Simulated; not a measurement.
**What other settings do to the phonons of (CdS)2(CdSe)2 [001] superlattice, started as zinc blende**

Aim: a phonon run on (CdS)2(CdSe)2 [001] superlattice, started as zinc blende at the usual settings, then tests of other inputs against it.

Method: DFT LDA, scalar-relativistic, plane waves, PAW.

The structure was built from a prototype and need not be the compound's stable phase.

### 1. The starting structure

Symmetry: P-4m2, No. 115, tetragonal system. Conventional cell: a = 4.161 Å, b = 4.161 Å, c = 11.749 Å, α = 90.00°, β = 90.00°, γ = 90.00°. Nearest to Cd lie 2 S at 2.50 Å and 2 Se at 2.59 Å. Cd has 4 S at 2.50 Å nearest. Nearest to Cd lie 4 Se at 2.59 Å. S has 4 Cd at 2.50 Å nearest. Se has 4 Cd at 2.59 Å nearest. Farther neighbours and most contacts between anions are not listed.

### 2. Linear response at the zone centre

The cell comes from relaxations at this level that are not shown. The zone centre is the only wavevector solved here; it holds the modes that light can see, as far as symmetry allows. The response to a homogeneous field gives the Born charges and the dielectric tensor, and its change with displacement the Raman tensors.

File input.yaml:

```yaml
crystal:
  lattice:
    - [2.9420529536, 2.9420529536, 0.0]
    - [-2.9420529536, 2.9420529536, 0.0]
    - [0.0, 0.0, 11.748986164]
  atoms:
    - { symbol: Cd, position: [0.0, 0.0, 0.0128495767] }
    - { symbol: Cd, position: [0.5, 0.5, 0.25] }
    - { symbol: Cd, position: [0.0, 0.0, 0.4871504233] }
    - { symbol: Cd, position: [0.5, 0.5, 0.75] }
    - { symbol: S, position: [0.5, 0.0, 0.1314939835] }
    - { symbol: S, position: [1.0, 0.5, 0.3685060165] }
    - { symbol: Se, position: [0.5, 0.0, 0.6185995244] }
    - { symbol: Se, position: [1.0, 0.5, 0.8814004756] }
kpoints:
  mp_grid: { grid: [8, 8, 2] }
hamiltonian:
  xc: lda
scf:
  occupations: { method: fixed }
output:
  eigenvalues: true
phonons:
  method: dfpt
  dielectric: true
  rigid_motions: translations
  raman: true
```

Launch:

```console
dft run input.yaml --threads 4 --pin off --max-ram 14336MiB --backend cpu --events-out ev --progress --plain --runs-dir out
```

Numbers of over 12 decimals in the logs are rounded to 6 here.

Output:

```text
Engine: dft, aarch64-unknown-linux-gnu
Pseudopotentials: kind: paw
Pseudopotential: Cd, paw, valence charge 20, recommended cutoff 420 eV (normal), Cd.paw
Pseudopotential: S, paw, valence charge 6, recommended cutoff 420 eV (normal), S.paw
Pseudopotential: Se, paw, valence charge 16, recommended cutoff 420 eV (normal), Se.paw
Functional definition: SPW92
  exchange = slater_x
  correlation = pw_c
Crystal: 8 atoms, lattice volume = 203.391 Å³
Basis set: ecut = 420 eV, 3943 PW (Γ), exchange–correlation on 60×60×160 points (8 copies of the dense FFT grid, shifted against one another)
Bands: 75, of which v1, the nominal top of the filled ones, is band 62 counted from 1 (61 counted from 0)
Symmetry: 8 space group operations
k-points: 68 of 128 (irreducible under 1 space group operation, time reversal used)
Non-local potential: Cd, projectors of the file, l = 0: 3, l = 1: 2, l = 2: 2, l = 3: 1
Non-local potential: S, projectors of the file, l = 0: 2, l = 1: 2, l = 2: 2
Non-local potential: Se, projectors of the file, l = 0: 2, l = 1: 2, l = 2: 3, l = 3: 1
PAW form: soft (Blöchl's): semilocal exchange-correlation on the pseudo side does not see the compensation charge
PAW frozen core: Cd, regenerated for the run's functional, and the local potential with it (the file was generated under x = pbe(κ = 0.804, μ = 0.219515), c = pbe(β = 0.066725))
PAW frozen core: S, regenerated for the run's functional, and the local potential with it (the file was generated under x = pbe(κ = 0.804, μ = 0.219515), c = pbe(β = 0.066725))
PAW frozen core: Se, regenerated for the run's functional, and the local potential with it (the file was generated under x = pbe(κ = 0.804, μ = 0.219515), c = pbe(β = 0.066725))
PAW one-centre angular grid: Cd, 590 points (default); XC on 64 Gauss nodes
PAW one-centre angular grid: S, 110 points (default); XC on 64 Gauss nodes
PAW one-centre angular grid: Se, 590 points (default); XC on 64 Gauss nodes
Initial density: superposition of atomic densities (neutral atoms: chi_scale 0, normalization atom), corrected by the library's trained network
Initial wavefunctions: pseudopotential atomic-orbital guess
Functional: x = slater, c = lda
SCF iter   1: F=—  HF=-44981.762546 eV  |F-HF|=—  |Δ(HF+E_count)|=         —  Δρ=7.86e-3  dr2=1.12e-1  ethr=1.77e-3  ⟨swp⟩=5.0  Hψ=15325  notcnv=0  defer=721
preconditioner: auto → Resta (q_TF=auto, 2.512 Å⁻¹)  ε∞=4.6  [insulator: Δε(μ)=0.553 eV  Ē_g=11.697 eV  n_scr=56 (ndim 8)  ℏωp=22.1 eV  f_vac=0.159  ε∞_Penn≈4.6]
SCF iter   2: F=—  HF=-44981.732923 eV  |F-HF|=—  |Δ(HF+E_count)|=   2.96e-2  Δρ=3.18e-3  dr2=1.92e-2  ethr=9.00e-5  ⟨swp⟩=2.1  Hψ=8118  notcnv=0  defer=748
SCF iter   3: F=—  HF=-44981.727912 eV  |F-HF|=—  |Δ(HF+E_count)|=   5.01e-3  Δρ=9.97e-4  dr2=1.88e-3  ethr=1.55e-5  ⟨swp⟩=2.0  Hψ=5584  notcnv=0  defer=748
SCF iter   4: F=—  HF=-44981.727655 eV  |F-HF|=—  |Δ(HF+E_count)|=   2.57e-4  Δρ=2.35e-4  dr2=1.42e-4  ethr=1.52e-6  ⟨swp⟩=3.0  Hψ=7826  notcnv=0  defer=742
SCF iter   5: F=—  HF=-44981.727665 eV  |F-HF|=—  |Δ(HF+E_count)|=   9.31e-6  Δρ=8.66e-5  dr2=2.21e-5  ethr=1.15e-7  ⟨swp⟩=2.0  Hψ=7771  notcnv=0  defer=457
SCF iter   6: F=—  HF=-44981.727661 eV  |F-HF|=—  |Δ(HF+E_count)|=   3.90e-6  Δρ=3.33e-5  dr2=2.84e-6  ethr=1.78e-8  ⟨swp⟩=2.0  Hψ=7771  notcnv=0  defer=457
SCF iter   7: F=—  HF=-44981.727657 eV  |F-HF|=—  |Δ(HF+E_count)|=   3.60e-6  Δρ=9.13e-6  dr2=1.72e-7  ethr=2.29e-9  ⟨swp⟩=2.0  Hψ=7771  notcnv=0  defer=457
SCF iter   8: F=—  HF=-44981.727657 eV  |F-HF|=—  |Δ(HF+E_count)|=   4.34e-8  Δρ=2.47e-6  dr2=1.17e-8  ethr=1.39e-10  ⟨swp⟩=2.0  Hψ=7771  notcnv=0  defer=457
SCF iter   9: F=—  HF=-44981.727657 eV  |F-HF|=—  |Δ(HF+E_count)|=   1.00e-8  Δρ=6.39e-7  dr2=1.24e-9  ethr=9.45e-12  ⟨swp⟩=2.0  Hψ=7771  notcnv=0  defer=457
SCF iter  10: F=—  HF=-44981.727657 eV  |F-HF|=—  |Δ(HF+E_count)|=  5.24e-10  Δρ=1.90e-7  dr2=1.10e-10  ethr=1.00e-12  ⟨swp⟩=2.0  Hψ=6557  notcnv=0  defer=457
SCF iter  11: F=-44981.727657 eV  HF=-44981.727657 eV  |F-HF|=1.46e-11  |Δ(HF+E_count)|=  1.46e-11  Δρ=1.25e-7  dr2=2.48e-11  ethr=1.00e-12  ⟨swp⟩=11.8  Hψ=29630  notcnv=0
SCF 1 converged in 11 iterations: F = -44981.727657 eV  dr2 = 2.48e-11
  greatest PAW one-centre occupation: 1.000 electrons in one spin orbital (limit 2), on the Cd atom at site 3 (counted from 0), in its partial waves of l = 0
DFPT response loops at Γ: preconditioner auto → Resta (q_TF=auto, 2.512 Å⁻¹)  ε∞=9.9 (no band partly filled); β = 1.00, the filter's whole step (`scf.mixing.beta` (0.50) is not read by the response loops at its default; to damp them type it under 1.00, their step now; it binds the ground state too); Broyden in place of MSR1
── the response to a field inside a basis, on 14×14×6 k-points: an SCF that follows is theirs, and a resumed run solves both again ──
Bands: 63, of which v1, the nominal top of the filled ones, is band 62 counted from 1 (61 counted from 0)
k-points: 84 of 1176 (time reversal used)
Initial density: handed on by an earlier stage of this run
Initial wavefunctions: pseudopotential atomic-orbital guess (no wavefunctions were taken with the density)
Eigensolver: Dense (84 Hₖ)
SCF iter   1: F=—  HF=-44981.508849 eV  |F-HF|=—  |Δ(HF+E_count)|=         —  Δρ=5.87e-4  dr2=1.98e-4  ethr=1.00e-1
preconditioner: auto → Resta (q_TF=auto, 2.512 Å⁻¹)  ε∞=6.6  [insulator: Δε(μ)=0.954 eV  Ē_g=9.304 eV  n_scr=56 (ndim 8)  ℏωp=22.1 eV  f_vac=0.149  ε∞_Penn≈6.6]
SCF iter   2: F=—  HF=-44981.508806 eV  |F-HF|=—  |Δ(HF+E_count)|=   4.31e-5  Δρ=2.76e-4  dr2=5.68e-5  ethr=1.60e-7
SCF iter   3: F=—  HF=-44981.508806 eV  |F-HF|=—  |Δ(HF+E_count)|=   3.56e-7  Δρ=7.64e-5  dr2=7.43e-6  ethr=4.58e-8
SCF iter   4: F=—  HF=-44981.508804 eV  |F-HF|=—  |Δ(HF+E_count)|=   1.14e-6  Δρ=1.35e-5  dr2=5.93e-7  ethr=5.99e-9
SCF iter   5: F=—  HF=-44981.508805 eV  |F-HF|=—  |Δ(HF+E_count)|=   5.19e-8  Δρ=4.67e-6  dr2=7.89e-8  ethr=4.78e-10
SCF iter   6: F=—  HF=-44981.508805 eV  |F-HF|=—  |Δ(HF+E_count)|=   1.26e-8  Δρ=1.60e-6  dr2=6.57e-9  ethr=6.36e-11
SCF iter   7: F=—  HF=-44981.508805 eV  |F-HF|=—  |Δ(HF+E_count)|=  8.73e-11  Δρ=6.83e-7  dr2=1.14e-9  ethr=5.30e-12
SCF iter   8: F=-44981.508805 eV  HF=-44981.508805 eV  |F-HF|=2.91e-11  |Δ(HF+E_count)|=  1.09e-10  Δρ=1.53e-7  dr2=5.77e-11  ethr=1.00e-12
SCF 1 converged in 8 iterations: F = -44981.508805 eV  dr2 = 5.77e-11
  greatest PAW one-centre occupation: 1.000 electrons in one spin orbital (limit 2), on the Cd atom at site 1 (counted from 0), in its partial waves of l = 0
DFPT response loops at Γ: preconditioner auto → Resta (q_TF=auto, 2.512 Å⁻¹)  ε∞=7.9 (no band partly filled); β = 1.00, the filter's whole step (`scf.mixing.beta` (0.50) is not read by the response loops at its default; to damp them type it under 1.00, their step now; it binds the ground state too); Broyden in place of MSR1
DFPT response loops at Γ: mixed as the last ones told, above
WARN: field response: the Raman tensors and χ⁽²⁾ stand inside a basis, whose 14×14×6 points do not settle the susceptibility there: take them as unconverged, whatever they are read to err by, and compare with a denser kpoints.mp_grid
WARN: field response: inside a basis, on 14×14×6 points, no mesh in reach settles it: take ε∞, Z* and everything formed from them with what they may err, as stated (eps_inf_uncertainty, zstar_uncertainty_e), and compare with field_mesh: kpoints on a denser kpoints.mp_grid
WARN: field response: ε∞ stands inside a basis, on 14×14×6 points; the force constants stand on the 8×8×2 k-mesh, whose period is 7.82 times the interband length at k = (0.0000, 0.0000, 0.0000), direct gap 0.614 eV, under 14: take them and everything formed from them as unconverged, and compare with a denser kpoints.mp_grid
SCF converged after 11 iterations
Free energy (F): -44981.727657 eV
Harris-Foulkes:  -44981.727657 eV  (|F-HF|=1.46e-11)
Internal energy: -44981.727657 eV  (E = F + TS)
E sigma→0 (E₀):  -44981.727657 eV
Fermi energy:    7.539897 eV
--- Per-component energies (eV) ---
  E_band       = -2775.515601
  E_kinetic    = 2476.023346
  E_local      = -21090.453462  (includes V_loc(G=0)·N_el)
  E_nonlocal   = -956.136483
  E_hartree    = 9901.488435
  E_xc         = -1102.659490
  E_vxc        = -1259.229603  (∫ρ·V_xc dr)
  E_paw        = -20580.932341  (= ΣΔE_a)
  E_vpaw       = -1748.695150  (= ΣTr[D̂ρ^β])
  E_aug_tail   = -0.001074  (compensation charges beyond the density's cutoff)
  E_ewald      = -13636.863983
  E_core_change = 7.807395  (= ΣΔE_core)
  E_smearing   = -0.000000  (= −TS)
  E_closure    = 0.000000  (closes the sum)
  Σ components = -44981.727657   (vs F -44981.727657, Δ=0.00e0)
--- Band table (eV; the first three rows and the last of 68) ---
  k-point 0: bands = [... 58 lower, 6.4439, 7.4774, 7.5399, 7.5399, 8.1537, 10.5310, 10.8149, 10.8282, ... 9 higher]
  k-point 1: bands = [... 58 lower, 6.9785, 6.9785, 7.3163, 7.3163, 9.4544, 9.5332, 10.7054, 10.8447, ... 9 higher]
  k-point 2: bands = [... 58 lower, 6.4913, 6.6829, 7.2787, 7.4994, 8.9672, 10.7662, 10.8728, 10.9589, ... 9 higher]
  k-point 67: bands = [... 58 lower, 5.2917, 5.3401, 5.3775, 5.3775, 11.1790, 11.1790, 11.4531, 11.4531, ... 9 higher]
--- Phonons (Γ-DFPT): 10 representative perturbations + reference, on 68 of 128 k-points (Σ response iterations 36) ---
  k mesh reduced under 1 symmetry operation, with k and −k counted as one. Each operation leaves every solved perturbation unchanged. A smaller set is not considered because the run solves the response to a homogeneous field
  ASR residual: 3.433e-5 → 0.000e0 eV/Å²; symmetrization residual: 1.579e-5 eV/Å²
  ASR residual per site (eV/Å²): 1.07e-5 3.43e-5 1.07e-5 3.09e-5 1.94e-5 1.94e-5 1.51e-5 1.51e-5
  Γ frequencies (cm⁻¹): 0.00 0.00 0.00 38.14 38.14 43.17 43.17 52.41 52.41 97.22 97.95 146.98 180.26 180.26 188.02 188.02 190.82 196.56 253.42 253.42 262.35 275.58 275.58 284.62
  ε∞ (high-frequency dielectric tensor):
        7.492610    -0.000000    -0.000000
       -0.000000     7.492610    -0.000000
       -0.000000    -0.000000     7.466547
  ε⁰ (static dielectric tensor: ions relaxed, cell fixed):
       10.654694    -0.000000    -0.000000
       -0.000000    10.654694    -0.000000
       -0.000000    -0.000000    10.631231
  ε⁰ − ε∞ (ionic part):
        3.162084    -0.000000    -0.000000
       -0.000000     3.162084     0.000000
       -0.000000     0.000000     3.164684
  softest optical mode at Γ: 38.14 cm⁻¹; the repairs (sum rule, projections) moved no ω² at Γ by more than (1.85 cm⁻¹)²
  Born effective charges Z* (e; rows j = field, columns β = displacement):
    site 0:
         2.16924   -0.03622    0.00000
        -0.03622    2.16924   -0.00000
        -0.00000   -0.00000    2.16852
    site 1:
         2.19159   -0.00000    0.00000
        -0.00000    2.19159   -0.00000
        -0.00000   -0.00000    2.26750
    site 2:
         2.16924    0.03622    0.00000
         0.03622    2.16924   -0.00000
         0.00000   -0.00000    2.16852
    site 3:
         2.13777    0.00000   -0.00000
         0.00000    2.13777   -0.00000
        -0.00000   -0.00000    2.05468
    site 4:
        -2.26846   -0.00942    0.00000
        -0.00942   -2.26846    0.00000
         0.00000    0.00000   -2.25811
    site 5:
        -2.26846    0.00942    0.00000
         0.00942   -2.26846    0.00000
        -0.00000    0.00000   -2.25811
    site 6:
        -2.06546    0.00778   -0.00000
         0.00778   -2.06546    0.00000
        -0.00000    0.00000   -2.07149
    site 7:
        -2.06546   -0.00778   -0.00000
        -0.00778   -2.06546    0.00000
        -0.00000    0.00000   -2.07149
  Z* charge neutrality: 4.704e-2 e pre-enforcement
  solved inside a basis spanned on kpoints, on 14×14×6 k-points, which do not settle them: ε∞ is read to err by 9.6e-1, Z* by 3.6e-1 e (field_mesh: kpoints solves on kpoints); Z* is corrected for what the basis lacks
  Raman tensors (in the event stream and the table raman_tensors.tsv): an entry may err by 1.4e2 Å², one of the second-order susceptibility by 5.9e1 pm/V (basis, points and sum rule); their sum over the sites missed zero by 3.754e-2 Å² ahead of its enforcement
  optical modes at Γ without the LO–TO term, one row a degenerate level:
      ω (cm⁻¹)  modes    IR ((D/Å)²/amu)  static Raman (Å⁴/amu)  depolarisation
         38.14      2             0.0004                 0.5970           0.750
         43.17      2             0.0031                 0.5837           0.750
         52.41      2             0.0005                 0.3336           0.750
         97.22      1             0.0000                18.9020           0.004
         97.95      1             0.0322                 0.3788           0.750
        146.98      1             0.0016                 0.0265           0.750
        180.26      2            11.3361                 0.2872           0.750
        188.02      2             0.0332                 0.8290           0.750
        190.82      1             7.7182                 0.9748           0.750
        196.56      1             0.0000                41.5904           0.008
        253.42      2            16.1013                30.9173           0.750
        262.35      1             5.9458                33.2383           0.750
        275.58      2             0.0347                 1.7707           0.750
        284.62      1             0.0000                61.3163           0.004
  optical modes at Γ + LO–TO along q̂ = [1.0000, 0.0000, 0.0000]:
      ω (cm⁻¹)  modes    IR ((D/Å)²/amu)  static Raman (Å⁴/amu)  depolarisation
         38.14      1             0.0002                 0.2985           0.750
         38.14      1             0.0001                 0.2735           0.750
         43.17      1             0.0015                 0.2918           0.750
         43.18      1             0.0007                 0.2243           0.750
         52.41      1             0.0003                 0.1668           0.750
         52.41      1             0.0001                 0.1457           0.750
         97.22      1             0.0000                18.9020           0.004
         97.95      1             0.0322                 0.3788           0.750
        146.98      1             0.0016                 0.0265           0.750
        180.26      1             5.6680                 0.1436           0.750
        187.98      1             0.0084                 0.1883           0.750
        188.02      1             0.0166                 0.4145           0.750
        190.82      1             7.7182                 0.9748           0.750
        195.11      1             2.5995                17.2103           0.750
        196.56      1             0.0000                41.5904           0.008
        253.42      1             8.0506                15.4587           0.750
        262.35      1             5.9458                33.2383           0.750
        275.30      1             0.6407                 0.0736           0.750
        275.58      1             0.0173                 0.8854           0.750
        279.40      1            10.5050                12.5716           0.750
        284.62      1             0.0000                61.3163           0.004
  optical modes at Γ + LO–TO along q̂ = [0.0000, 1.0000, 0.0000]:
      ω (cm⁻¹)  modes    IR ((D/Å)²/amu)  static Raman (Å⁴/amu)  depolarisation
         38.14      1             0.0002                 0.2985           0.750
         38.14      1             0.0001                 0.2735           0.750
         43.17      1             0.0015                 0.2918           0.750
         43.18      1             0.0007                 0.2243           0.750
         52.41      1             0.0003                 0.1668           0.750
         52.41      1             0.0001                 0.1457           0.750
         97.22      1             0.0000                18.9020           0.004
         97.95      1             0.0322                 0.3788           0.750
        146.98      1             0.0016                 0.0265           0.750
        180.26      1             5.6680                 0.1436           0.750
        187.98      1             0.0084                 0.1883           0.750
        188.02      1             0.0166                 0.4145           0.750
        190.82      1             7.7182                 0.9748           0.750
        195.11      1             2.5995                17.2103           0.750
        196.56      1             0.0000                41.5904           0.008
        253.42      1             8.0506                15.4587           0.750
        262.35      1             5.9458                33.2383           0.750
        275.30      1             0.6407                 0.0736           0.750
        275.58      1             0.0173                 0.8854           0.750
        279.40      1            10.5050                12.5716           0.750
        284.62      1             0.0000                61.3163           0.004
  optical modes at Γ + LO–TO along q̂ = [0.0000, 0.0000, 1.0000]:
      ω (cm⁻¹)  modes    IR ((D/Å)²/amu)  static Raman (Å⁴/amu)  depolarisation
         38.14      2             0.0004                 0.5970           0.750
         43.17      2             0.0031                 0.5837           0.750
         52.41      2             0.0005                 0.3336           0.750
         97.22      1             0.0000                18.9020           0.004
         98.10      1             0.0135                 0.8520           0.750
        146.98      1             0.0004                 0.0107           0.750
        180.26      2            11.3361                 0.2872           0.750
        188.02      2             0.0332                 0.8290           0.750
        196.56      1             0.0000                41.5904           0.008
        210.93      1             3.9507                24.9257           0.750
        253.42      2            16.1013                30.9173           0.750
        275.58      2             0.0347                 1.7707           0.750
        282.76      1             9.7332                 0.9516           0.750
        284.62      1             0.0000                61.3163           0.004
```

Run time: 39 min. Hardware: 4 threads of Arm Neoverse V2, shared host; peak memory 4.2 GiB; 2.5 h of CPU time.

Numbers from this step:

| Quantity | Value |
| --- | --- |
| gap on the k-mesh | 0.6138 eV |
| volume per atom | 25.42 Å³ |
| sum-rule residual before enforcement | 3.43e-5 eV/Å² |
| miss of the charge sum rule | 0.04704 e |
| estimated error of the dielectric tensor | 0.9567 |
| estimated error of the Born charges | 0.3561 e |
| point group | -42m |
| highest optical mode at the zone centre (no LO-TO term) | 284.6 cm⁻¹ |
| lowest optical zone-centre mode | 38.14 cm⁻¹ |
| mean high-frequency dielectric constant | 7.484 |
| largest Born charge (third of the trace) | -2.265 e |
| mean static dielectric constant | 10.65 |
| top of the zone-centre spectrum with the field | 284.6 cm⁻¹ |

[end of part 1 of 2]

[Logs are printed without paths, hosts, clocks, repeated set-up lines and the standing remarks that a program may print on its own settings, such as how far it seeks lower states.]

[Hosts, paths, dates, database ids (printed as entryN), source tags and the programs' standing remarks are cut or masked in the printed files.]
